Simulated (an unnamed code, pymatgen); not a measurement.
## What does NaZr2H2 look like in a diffractometer?

Space group I4/mmm (no. 139), a = 3.8543 Å, c = 10.8329 Å.

| site | atom | x | y | z |
| --- | --- | --- | --- | --- |
| 4e | Zr | 0 | 0 | 0.3117 |
| 2a | Na | 0 | 0 | 0 |
| 4d | H | 1/2 | 0 | 1/4 |

The structure is made up (other elements in a known structure type) and was relaxed with DFT (PBEsol) in that symmetry; it need not be stable.

Q: Which lines appear with neutrons of λ = 1.594 Å between 10° and 80°, and how strong are they (lines of intensity 2 or more; isotropic B of 0.88 Å² (Zr), 1.23 Å² (Na) and 1.76 Å² (H))?

| 2θ (°) | d (Å) | I | hkl |
| --- | --- | --- | --- |
| 34.007 | 2.7254 | 100.0 | 110 |
| 35.209 | 2.6352 | 82.6 | 103 |
| 38.218 | 2.4346 | 48.2 | 112 |
| 48.858 | 1.9272 | 9.1 | 200 |
| 49.023 | 1.9211 | 18.3 | 114 |
| 49.921 | 1.8886 | 14.4 | 105 |
| 52.391 | 1.8055 | 14.2 | 006 |
| 61.642 | 1.5556 | 56.2 | 213 |
| 63.945 | 1.5052 | 4.0 | 116 |
| 67.417 | 1.4361 | 7.6 | 107 |
| 71.587 | 1.3627 | 4.8 | 220 |
| 72.112 | 1.3541 | 5.9 | 008 |
| 72.436 | 1.3489 | 15.0 | 215 |
| 74.442 | 1.3176 | 28.8 | 206 |

The strongest lines are 110 at 34.01°, 103 at 35.21° and 213 at 61.64°. Calculated with pymatgen: kinematic powder neutron diffraction, constant wavelength, bound coherent scattering lengths of natural elements, Lorentz factor 1/(sin² θ cos θ), nuclear scattering alone.

Intensity goes as |F|² × multiplicity × Lorentz factor, with F = Σ b exp(−B s²) × Σ exp 2πi(hx + ky + lz) over the elements, s = sin θ/λ (b in fm):

| hkl | s (Å⁻¹) | Zr: b·T × phase sum | Na: b·T × phase sum | H: b·T × phase sum | abs F | m | L | I |
| --- | --- | --- | --- | --- | --- | --- | --- | --- |
| 110 | 0.183 | 6.95 × (4.00) | 3.48 × (2.00) | -3.52 × (-4.00) | 48.9 | 4 | 12.2 | 100.0 |
| 116 | 0.332 | 6.50 × (2.75) | 3.17 × (2.00) | -3.08 × (4.00) | 11.9 | 8 | 4.2 | 4.1 |
| 200 | 0.259 | 6.75 × (4.00) | 3.34 × (2.00) | -3.32 × (4.00) | 20.4 | 4 | 6.4 | 9.1 |

For 110, |F| is 100 % of what all atoms in phase would give; for 116 it is 27 %.

What the underlying runs cost (NaZr2H2), all on 4 threads of Intel Xeon Platinum 8488C (Sapphire Rapids), shared host:

| program | run | level | atoms | k-mesh | cutoff | wall time |
| --- | --- | --- | --- | --- | --- | --- |
| pymatgen | neutron powder pattern | – | – | – | – | 1.8 s |
| unnamed code | cell relaxation | PBEsol | 5 | 10×10×10 | 420 eV | 29 s |

[A formula made up here can match a known compound.]
